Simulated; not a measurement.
# Structural relaxation of random alloy of the zinc-blende GaP-GaAs line, x = 0.75 (64 atoms), part 3 of 3

Aim: bring random alloy of the zinc-blende GaP-GaAs line, x = 0.75 (64 atoms) to a nearby minimum of the energy and see what moves.

Kohn-Sham DFT, PBE, PAW (set soft_2), plane waves.

The cell: 32 Ga, 24 As and 8 P. The host structure and its lattice constant were typed by rule, without a check against the phase diagram. Only the Γ point is sampled in the main run, in a cell whose shortest periodic width is 11 Å.

So far. Step 3 (Cell and atoms relaxed): The relaxation changed the energy by -12.9 meV/atom, and atoms moved by 0.058 Å r.m.s., 0.14 Å at most. Step 6 (K-mesh 2×2×2): Forces differ from those of the single point at the relaxed geometry by 10 meV/Å r.m.s.; the energy by -89 meV/atom, the pressure by -0.17 GPa and the gap by +0.015 eV. It took 8.4 min and 8 cycles; the reference's time can't be set against it, since the two runs asked for unlike analyses.

### Step 7. Functional HSE06

HSE06 mixes in a quarter of exact exchange at short range, which counters self-interaction, at a higher cost.

This step: Kohn-Sham DFT, HSE06, PAW (set soft_2), plane waves.

File input.yaml:

```yaml
crystal:
  lattice:
    - [11.37643, -0.00057, -7.0e-05]
    - [-0.00057, 11.37515, 8.0e-05]
    - [-7.0e-05, 8.0e-05, 11.37525]
  atoms:
    [... the 64 atom lines of step 5 ...]
kpoints:
  mp_grid: { grid: [1, 1, 1] }
hamiltonian:
  xc: hse06
scf:
  occupations: { method: fermi_dirac, width: 0.025 }
output:
  forces: true
  stress: true
  populations: true
  dos:
    method: { smearing: { sigma: 0.08 } }
    de: 0.05
    projected: { site_lists: { As: [As], Ga: [Ga], P: [P] } }
  eigenvalues: true
```

Command:

```bash
$ dft run input.yaml --threads 4 --pin off --max-ram 8192MiB --backend cpu --events-out ev --progress --plain --runs-dir out
```

Numbers of over 12 decimals in the logs are rounded to 6 here.

Log:

```text
Warning: output.stress: scf.convergence.dr2_threshold = 1e-7 eV (the SCF's general default) is looser than the 1.6e-9 eV advised for a printed stress (1e-10 eV for each atom of the cell: 64, of which 16 are counted). What an SCF threshold leaves in a stress goes as its square root, and in the free energy as the threshold itself, and one threshold admits the most on a small cell: [...]
Warning: output.stress: scf.exx.energy_threshold = 1e-6 eV is looser than the 1.6e-7 eV advised for a stress under a hybrid functional (1e-8 eV for each atom of the cell: 64, of which 16 are counted). Every SCF of the exchange loop can meet its threshold on dr2 while the loop round them stops early: [...]
exact exchange: scf.exx.singularity resolves to wigner_seitz, which cuts the screened interaction at the faces of the exchange supercell's Wigner-Seitz cell, so that each pair interacts once, at the shortest of its separations (the periodic images that this leaves out come, [...]
[...]
Crystal: 64 atoms, lattice volume = 1472.055 Å³
Basis set: ecut = 420 eV, 28671 PW (Γ), exchange–correlation on 160×160×160 points (8 copies of the dense FFT grid, shifted against one another)
Bands: 490, of which v1, the nominal top of the filled ones, is band 408 counted from 1 (407 counted from 0)
Symmetry: 1 space group operations
[...]
k-points: 1
[...]
SCF iter   1: F=—  HF=-243666.887619 eV  |F-HF|=—  |Δ(HF+E_count)|=         —  Δρ=1.82e-3  dr2=2.71e-2  ethr=1.77e-3  ⟨swp⟩=13.0  Hψ=1893  notcnv=0
[...]
SCF iter   5: F=—  HF=-243666.898950 eV  |F-HF|=—  |Δ(HF+E_count)|=   6.15e-5  Δρ=8.21e-5  dr2=1.33e-4  ethr=1.35e-8  ⟨swp⟩=5.0  Hψ=2114  notcnv=0  defer=24
eigensolver tolerance schedule calibrated: the retry pair's looser diagonalisation under-reported the residual by θ = 0.17 (0.15/decade); ethr = c·dr2/N_el runs at the constant in force after the calibration composes with the one it found (an armed cap, an earlier calibration), c = 4.2e-2
SCF iter   6: F=-243666.898962 eV  HF=-243666.898962 eV  |F-HF|=7.74e-9  |Δ(HF+E_count)|=   1.15e-5  Δρ=2.09e-5  dr2=7.54e-6  ethr=6.86e-9  ⟨swp⟩=6.0  Hψ=1168  notcnv=0  defer=23
SCF 1 stopped early in 6 iterations: F = -243666.898962 eV  dr2 = 7.54e-6
[...]
Exchange kernel: α = 0.2500, screened, ω = 0.2079 Å⁻¹, Wigner–Seitz truncation, v(0) = 961.0104 eV·Å³, q-mesh 1×1×1, nearest image of the exchange supercell L = 11.38 Å, pair-density grid 50×50×50, without the augmentation charges, whose exchange is taken in its separable form (sized by the pseudopotential files, [...]
Frozen-core exchange: fock
SCF iter   1: F=—  HF=-243718.021400 eV  |F-HF|=—  |Δ(HF+E_count)|=         —  Δρ=1.26e-2  dr2=9.14e-1  ethr=9.24e-9  ⟨swp⟩=18.0  Hψ=3298  notcnv=0
[...]
SCF iter   7: F=—  HF=-243717.725598 eV  |F-HF|=—  |Δ(HF+E_count)|=   7.21e-3  Δρ=2.40e-4  dr2=8.64e-4  ethr=9.24e-9  ⟨swp⟩=5.0  Hψ=1805  notcnv=0
SCF iter   8: F=-243717.725259 eV  HF=-243717.725278 eV  |F-HF|=1.89e-5  |Δ(HF+E_count)|=   3.21e-4  Δρ=3.58e-5  dr2=4.29e-5  ethr=9.24e-9  ⟨swp⟩=4.0  Hψ=1483  notcnv=0
SCF 2 stopped early in 8 iterations: F = -243717.725259 eV  dr2 = 4.29e-5
  Residual-converged pass: ⟨swp⟩=4.0  Hψ=1192  notcnv=0  max |occ|·‖R‖ = 5.9e-6 eV (tolerance 6.7e-6 eV)  dr2=4.29e-5  dr2_onsite=3.70e-6  max |Δocc| = 2.0e-17
hybrid outer 1: dexx = +3.375e-1 eV, tail = 1.47e-3 eV
[...]
Frozen-core exchange: fock
SCF iter   1: F=—  HF=-243717.725033 eV  |F-HF|=—  |Δ(HF+E_count)|=         —  Δρ=6.18e-5  dr2=8.07e-5  ethr=9.03e-7  ⟨swp⟩=11.0  Hψ=1280  notcnv=0
[...]
SCF iter   6: F=—  HF=-243717.725072 eV  |F-HF|=—  |Δ(HF+E_count)|=   7.84e-7  Δρ=2.61e-6  dr2=3.02e-7  ethr=1.40e-11  ⟨swp⟩=6.0  Hψ=1521  notcnv=0  defer=24
SCF iter   7: F=-243717.725072 eV  HF=-243717.725072 eV  |F-HF|=4.63e-9  |Δ(HF+E_count)|=   7.33e-8  Δρ=4.96e-7  dr2=1.19e-8  ethr=1.40e-11  ⟨swp⟩=4.0  Hψ=1060  notcnv=0  defer=24
SCF 3 converged in 7 iterations: F = -243717.725072 eV  dr2 = 1.19e-8
[...]
hybrid outer 2: dexx = +3.703e-5 eV, tail = 6.75e-7 eV, Δε = 3.70e-3 eV (about 1.10e-4 eV left of the loop's levels), ΔF = 5.72e-3 eV/Å (tail 8.28e-4)
[...]
Frozen-core exchange: fock
SCF iter   1: F=—  HF=-243717.725068 eV  |F-HF|=—  |Δ(HF+E_count)|=         —  Δρ=1.69e-6  dr2=3.72e-8  ethr=4.13e-10  ⟨swp⟩=20.0  Hψ=1639  notcnv=16
[...]
SCF iter   2: F=-243717.725068 eV  HF=-243717.725068 eV  |F-HF|=5.33e-9  |Δ(HF+E_count)|=   1.95e-9  Δρ=4.92e-7  dr2=1.28e-8  ethr=3.47e-12 (applied; sched 1.59e-12)  ⟨swp⟩=4.0  Hψ=1322  notcnv=0
SCF 4 converged in 2 iterations: F = -243717.725068 eV  dr2 = 1.28e-8
[...]
hybrid SCF converged: 3 outer / 17 inner (+6 warm-up), last move |dexx| = 2.34e-8 eV, tail = 2.66e-8 eV
Stability not checked: this state was not tested for a lower state beside it, because the functional holds exact exchange (a hybrid, or Hartree-Fock), whose exchange loop this test does not read (fock_operator; see scf.lower_state_search)
Free energy (F): -243717.725068 eV
Frozen-core exchange: fock
[...]
Internal energy: -243717.725068 eV  (E = F + TS)
E sigma→0 (E₀):  -243717.725068 eV
Fermi energy:    7.687676 eV
[...]
Σ components = -243717.725068   (vs F -243717.725068, Δ=0.00e0)
--- Forces (eV/Å), atoms counted from 1 ---
  atom   1  Ga     0.00173076     0.00046602     0.00641774
  atom   2  As    -0.00847995     0.00198076    -0.00062630
  atom   3  Ga     0.00037073    -0.00106964     0.00067448
  atom   4  As     0.00813965    -0.00757116    -0.00810176
[...]
atom  64  As     0.00515249    -0.00390735    -0.00860968
  max |Σ_I F_I| component: 9.63e-6 eV/Å
--- Stress (GPa, compression-positive) ---
       -2.057869       0.000629      -0.000501
        0.000629      -2.054243       0.000223
       -0.000501       0.000223      -2.059676
  P = ⅓ Tr σ = -2.0573 GPa (-20.573 kbar)
--- Band table (eV) ---
[...]
--- Löwdin populations: 64 sites ---
  site symbol       q [e]
     0     Ga     12.8725
     1     As     15.0833
     2     Ga     12.8792
[...]
63     As     15.0870
  spilling = 0.001661 (of n_electrons = 816.000000)
```

Wall time 17 min (4 threads of Intel Xeon at 2.50GHz (Skylake/Cascade Lake), shared host); peak memory 5.2 GiB; 60 min of CPU time.

The program notes that the exchange threshold is loose for the stress and the SCF threshold is loose for the stress.

Geometry and reference: those of the single point at the relaxed geometry.

Forces differ from those of the single point at the relaxed geometry by 13 meV/Å r.m.s.; the pressure by -2.1 GPa and the gap by +0.94 eV. It took 17 min and 23 cycles; the reference's time can't be set against it, since the two runs asked for unlike analyses.

Numbers from this run:

- free energy: -243717.7251 eV
- free energy per atom: -3808.0895 eV/atom
- SCF cycles: 23
- pressure: -2.057 GPa
- r.m.s. force component: 0.01331 eV/Å
- longest force: 0.04389 eV/Å
- Fermi energy: 7.688 eV
- gap (highest filled to lowest empty level): 1.378 eV
- spilling of the projection: 0.001661

Löwdin charges by element (they lack the spilled electrons, 0.021 e an atom on average):

| element | coordination | atoms | mean charge (e) | spread | least | most |
| --- | --- | --- | --- | --- | --- | --- |
| As | all | 24 | -0.0853 | 0.0013 | -0.0885 | -0.0826 |
| Ga | all | 32 | 0.124 | 0.0056 | 0.113 | 0.136 |
| P | all | 8 | -0.0722 | 0.0016 | -0.075 | -0.0701 |

Density of states as counts of states in windows of 1 eV (from the Fermi level), total and the larger projections:

```csv
from (eV),to (eV),total,As p,Ga p,Ga s,P p
-10,-9,0.0,0.0,0.0,0.0,0.0
-9,-8,0.1,0.0,0.0,0.1,0.0
-8,-7,25.9,8.4,1.6,12.2,3.3
-7,-6,24.0,7.6,2.3,8.4,2.8
-6,-5,0.4,0.1,0.0,0.1,0.1
-5,-4,56.7,23.0,16.7,4.6,9.4
-4,-3,14.9,7.3,5.2,0.1,2.2
-3,-2,32.7,15.6,9.2,0.0,7.5
-2,-1,31.3,19.8,8.1,0.0,3.1
-1,0,6.0,4.2,0.8,0.0,0.9
0,1,2.3,0.0,0.1,1.3,0.0
1,2,21.6,2.7,6.7,5.4,1.0
2,3,33.7,5.7,12.8,7.8,2.0
3,4,18.3,2.8,8.0,1.9,0.9
4,5,40.0,9.6,14.9,4.5,3.6
```

Between -26 and -10 eV lie 384 more states.

The stored curve holds about 576 of the 816 electrons; the rest, give or take the few that broadening carries across the Fermi level, lie in deeper levels below its range.

The levels nearest the highest filled one (over half full), pooled over k-points and spins:

```csv
level less the highest filled one (eV),occupation
-1.11,2
-1.06,2
-1.06,2
-0.0229,2
-0.0102,2
0,2
1.38,0
1.77,0
1.78,0
1.79,0
1.80,0
2.16,0
```

### Step 8. Functional r2SCAN (500 eV)

The meta-GGA r2SCAN uses the kinetic energy density as well as the density and its gradient. Besides, the cutoff goes from 420 to 500 eV.

This step: Kohn-Sham DFT, r2SCAN, PAW (set soft_2), plane waves.

Edit input.yaml of step 7 so:

```diff
@@ -10,3 +10,3 @@
 hamiltonian:
-  xc: hse06
+  xc: r2scan
 scf:
```

Log:

```text
[...]
Crystal: 64 atoms, lattice volume = 1472.055 Å³
Basis set: ecut = 500 eV, 37529 PW (Γ), exchange–correlation on 360×360×360 points (64 copies of the dense FFT grid, shifted against one another)
Bands: 490, of which v1, the nominal top of the filled ones, is band 408 counted from 1 (407 counted from 0)
Symmetry: 1 space group operations
[...]
k-points: 1
[...]
SCF iter   1: F=—  HF=-244135.551792 eV  |F-HF|=—  |Δ(HF+E_count)|=         —  Δρ=9.41e-3  dr2=5.64e-1  dr2_τ=1.60e-1  ethr=1.77e-3  ⟨swp⟩=6.0  Hψ=1643  notcnv=0  defer=60
[...]
SCF iter   8: F=—  HF=-244135.866665 eV  |F-HF|=—  |Δ(HF+E_count)|=   3.20e-7  Δρ=4.95e-6  dr2=7.29e-7  dr2_τ=8.56e-9  ethr=4.88e-10  ⟨swp⟩=3.0  Hψ=855  notcnv=0  defer=77
SCF iter   9: F=-244135.866665 eV  HF=-244135.866665 eV  |F-HF|=1.34e-9  |Δ(HF+E_count)|=   1.59e-7  Δρ=1.75e-6  dr2=5.44e-8  dr2_τ=7.39e-10  ethr=1.23e-11  ⟨swp⟩=11.0  Hψ=2810  notcnv=0
SCF 1 converged in 9 iterations: F = -244135.866665 eV  dr2 = 5.44e-8
[...]
SCF converged after 9 iterations
Free energy (F): -244135.866665 eV
[...]
Internal energy: -244135.866665 eV  (E = F + TS)
E sigma→0 (E₀):  -244135.866665 eV
Entropy (-TS):   -0.000000 eV (-0.000 meV/atom)
Fermi energy:    7.659203 eV
[...]
Σ components = -244135.866665   (vs F -244135.866665, Δ=0.00e0)
--- Forces (eV/Å), atoms counted from 1 ---
  atom   1  Ga     0.00391447     0.00023432     0.01061984
  atom   2  As    -0.01010441     0.00233424    -0.00132982
  atom   3  Ga    -0.00214591    -0.00080058     0.00199114
  atom   4  As     0.01010765    -0.00912621    -0.00863789
[...]
atom  64  As     0.00634744    -0.00617954    -0.01077397
  max |Σ_I F_I| component: 2.97e-6 eV/Å
--- Stress (GPa, compression-positive) ---
       -2.629534       0.000171      -0.000414
        0.000171      -2.626177       0.000116
       -0.000414       0.000116      -2.627370
  P = ⅓ Tr σ = -2.6277 GPa (-26.277 kbar)
--- Band table (eV) ---
[...]
--- Löwdin populations: 64 sites ---
  site symbol       q [e]
     0     Ga     12.8750
     1     As     15.0797
     2     Ga     12.8813
[...]
63     As     15.0832
  spilling = 0.001720 (of n_electrons = 816.000000)
```

It took 2.1 min on 4 threads; peak memory 4.7 GiB; 7.5 min of CPU time.

Geometry and reference: those of the single point at the relaxed geometry.

Forces differ from those of the single point at the relaxed geometry by 15 meV/Å r.m.s.; the pressure by -2.6 GPa and the gap by +0.49 eV. It took 2.1 min and 9 cycles; the reference's time can't be set against it, since the two runs asked for unlike analyses.

### Step 9. Functional PBEsol

PBEsol restores the gradient expansion of exchange for slowly varying densities and usually gives shorter bonds in solids than PBE.

This step: Kohn-Sham DFT, PBEsol, PAW (set soft_2), plane waves.

Edit input.yaml of step 8 so:

```diff
@@ -10,3 +10,3 @@
 hamiltonian:
-  xc: r2scan
+  xc: pbesol
 scf:
```

Log:

```text
[...]
Crystal: 64 atoms, lattice volume = 1472.055 Å³
Basis set: ecut = 420 eV, 28671 PW (Γ), exchange–correlation on 160×160×160 points (8 copies of the dense FFT grid, shifted against one another)
Bands: 490, of which v1, the nominal top of the filled ones, is band 408 counted from 1 (407 counted from 0)
Symmetry: 1 space group operations
[...]
k-points: 1
[...]
SCF iter   1: F=—  HF=-241230.042555 eV  |F-HF|=—  |Δ(HF+E_count)|=         —  Δρ=1.39e-3  dr2=5.26e-2  ethr=1.77e-3  ⟨swp⟩=6.0  Hψ=1754  notcnv=0  defer=5
[...]
SCF iter   7: F=—  HF=-241229.972555 eV  |F-HF|=—  |Δ(HF+E_count)|=   5.81e-6  Δρ=4.37e-6  dr2=5.99e-7  ethr=3.55e-10  ⟨swp⟩=3.0  Hψ=889  notcnv=0  defer=66
SCF iter   8: F=-241229.972555 eV  HF=-241229.972555 eV  |F-HF|=3.80e-8  |Δ(HF+E_count)|=   2.60e-7  Δρ=1.43e-6  dr2=2.10e-8  ethr=1.23e-11  ⟨swp⟩=10.0  Hψ=2685  notcnv=0
SCF 1 converged in 8 iterations: F = -241229.972555 eV  dr2 = 2.10e-8
[...]
SCF converged after 8 iterations
Free energy (F): -241229.972555 eV
[...]
Internal energy: -241229.971753 eV  (E = F + TS)
E sigma→0 (E₀):  -241229.972154 eV
Entropy (-TS):   -0.000802 eV (-0.013 meV/atom)
Fermi energy:    7.499903 eV
[...]
Σ components = -241229.972555   (vs F -241229.972555, Δ=0.00e0)
--- Forces (eV/Å), atoms counted from 1 ---
  atom   1  Ga     0.00319797     0.00000615     0.00855634
  atom   2  As    -0.00667682    -0.00030567    -0.00033345
  atom   3  Ga    -0.00217392    -0.00054185     0.00200266
  atom   4  As     0.00344587    -0.00284784    -0.00229771
[...]
atom  64  As     0.00385349    -0.00506437    -0.00786529
  max |Σ_I F_I| component: 5.89e-6 eV/Å
--- Stress (GPa, compression-positive) ---
       -2.846759      -0.000654      -0.000217
       -0.000654      -2.844038      -0.000037
       -0.000217      -0.000037      -2.845007
  P = ⅓ Tr σ = -2.8453 GPa (-28.453 kbar)
--- Band table (eV) ---
[...]
--- Löwdin populations: 64 sites ---
  site symbol       q [e]
     0     Ga     12.9268
     1     As     15.0323
     2     Ga     12.9329
[...]
63     As     15.0350
  spilling = 0.001538 (of n_electrons = 816.000000)
```

It took 47 s on 4 threads; peak memory 2.2 GiB.

Geometry and reference: those of the single point at the relaxed geometry.

Forces differ from those of the single point at the relaxed geometry by 7.7 meV/Å r.m.s.; the pressure by -2.8 GPa and the gap by -0.074 eV.

### Step 10. All settings compared

Each row is set against the single point at the relaxed geometry (Kohn-Sham DFT, PBE, PAW (set soft_2), plane waves; r.m.s. force component 6.7e-4 eV/Å). Energies are set beside the reference only for runs with its functional, potentials and electron count. Times are for 4 threads of Intel Xeon at 2.50GHz (Skylake/Cascade Lake), shared host. The reference's time includes grids, which some other runs skip.

```
                       run  Δ force, r.m.s. (meV/Å)  Δ energy (meV/atom)  Δ pressure (GPa)  Δ gap (eV)  cycles     time  host memory (GiB)
                 reference                        -                    -                 -           -       9     56 s                2.2
              k-mesh 2×2×2                     10.0                -89.3            -0.166       0.015       8  8.4 min                6.4
          functional HSE06                     13.4                    -             -2.05       0.937      23   17 min                5.2
functional r2SCAN (500 eV)                     15.0                    -             -2.63       0.486       9  2.1 min                4.7
         functional PBEsol                     7.70                    -             -2.84     -0.0737       8     47 s                2.2
```

### Step 11. Results

* energy change in the relaxation: -12.9 meV/atom
* r.m.s. displacement: 0.058 Å
* largest displacement: 0.143 Å
* free energy per atom: -3807.2949 eV/atom
* density: 4.825 g/cm³
* pressure: -0.00234 GPa
* r.m.s. force component: 0.00067 eV/Å
* gap (highest filled to lowest empty level): 0.4408 eV
* wall time of the 7 DFT runs: 32 min

What this shows: Relaxation lowers the energy by 12.9 meV/atom and moves atoms by 0.058 Å r.m.s.; the r.m.s. force component goes from 0.30 to 6.7e-4 eV/Å. Displacements are taken in the final cell, so they leave out its strain. By the final cutoffs no bond was broken or made. The cell shrank by 0.1 % in volume. From the first step to the last the energy fell by 0.825 eV, across changes of basis, and the largest move was 0.14 Å (Ga49). The Ga-P bonds change most in mean length: from 2.462 Å (spread 0.029) to 2.415 Å (spread 0.010). With the cutoffs above, all As atoms have 4, all Ga atoms have 4 and all P atoms have 4 bonded neighbours. Between filled and empty levels lie 0.441 eV (at Γ alone); a semilocal functional tends to put such gaps too low.

Among the changes of functional, dispersion, potentials or spin set against this reference, functional r2SCAN (500 eV) moves the forces most, by 15 meV/Å r.m.s. The gap changes by +0.94 eV with HSE06.

[Logs are printed without paths, hosts, clocks, repeated set-up lines and the standing remarks that a program may print on its own settings, such as how far it seeks lower states.]

[Hosts, paths, dates, database ids (printed as entryN), source tags and the programs' standing remarks are cut or masked in the printed files.]
